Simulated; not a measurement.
# Adsorbates on Ag(111): work function and surface dipole (PBE, PAW set soft_1)

How does each adsorbate change the work function of Ag(111), and what dipole does that imply?

All values are computed: unnamed code, PBE, plane waves, PAW set soft_1, scalar-relativistic unless marked; slabs or sheets with vacuum, the vacuum level from the planar mean of the electrostatic potential. One adsorbate a cell on the upper face, with a dipole correction; the clean face is a 1×1 run at the same level, relaxed.

| adsorbate | cell | area (Å²) | work function (eV) | change (eV) | dipole (D) |
| --- | --- | --- | --- | --- | --- |
| CCH3 | 2x2 | 29.8 | 3.80 | -0.69 | +0.55 |
| Bi | 2x2 | 29.8 | 4.33 | -0.16 | +0.13 |
| Br | 2x2 | 29.8 | 5.36 | +0.87 | -0.69 |

The changes run from -0.69 eV (CCH3) to +0.87 eV (Br).

**Worked step.** The Helmholtz relation is ΔΦ = −μ/(ε₀A), with μ the dipole of one cell along the outward normal; in working units μ (D) = −ΔΦ (eV) × A (Å²) / 37.7. For Br: −(+0.87) × 29.8 / 37.7 = -0.69 D. This is the whole change of the surface dipole, the metal's response included, and neighbouring dipoles weaken each other at these coverages.

Slabs of four or five layers; the site is the one reached from one start.

Wall times in the study that this comes from, which may hold more runs than are used here (PBE, cutoff 420 eV), all on 1 × NVIDIA GB200 with 8 threads of Arm Neoverse V2, shared host:

| run | formula | atoms | k-mesh | runs | wall time |
| --- | --- | --- | --- | --- | --- |
| relaxation of atoms and DOS | Ag | 4 | 18×18×1 | 3 | 3.1 to 3.5 s each |
| relaxation of atoms | Ag16H3C2 | 21 | 6×6×1 | 1 | 27 s |
| SCF, states at listed k-points and DOS | Ag16H3C2 | 21 | 6×6×1 | 1 | 7 s |
| relaxation of atoms | Ag16Bi | 17 | 6×6×1 | 1 | 8.3 s |
| SCF, states at listed k-points and DOS | Ag16Bi | 17 | 6×6×1 | 1 | 8.8 s |
| relaxation of atoms | Ag16Br | 17 | 6×6×1 | 1 | 11 s |
| SCF, states at listed k-points and DOS | Ag16Br | 17 | 6×6×1 | 1 | 6.8 s |
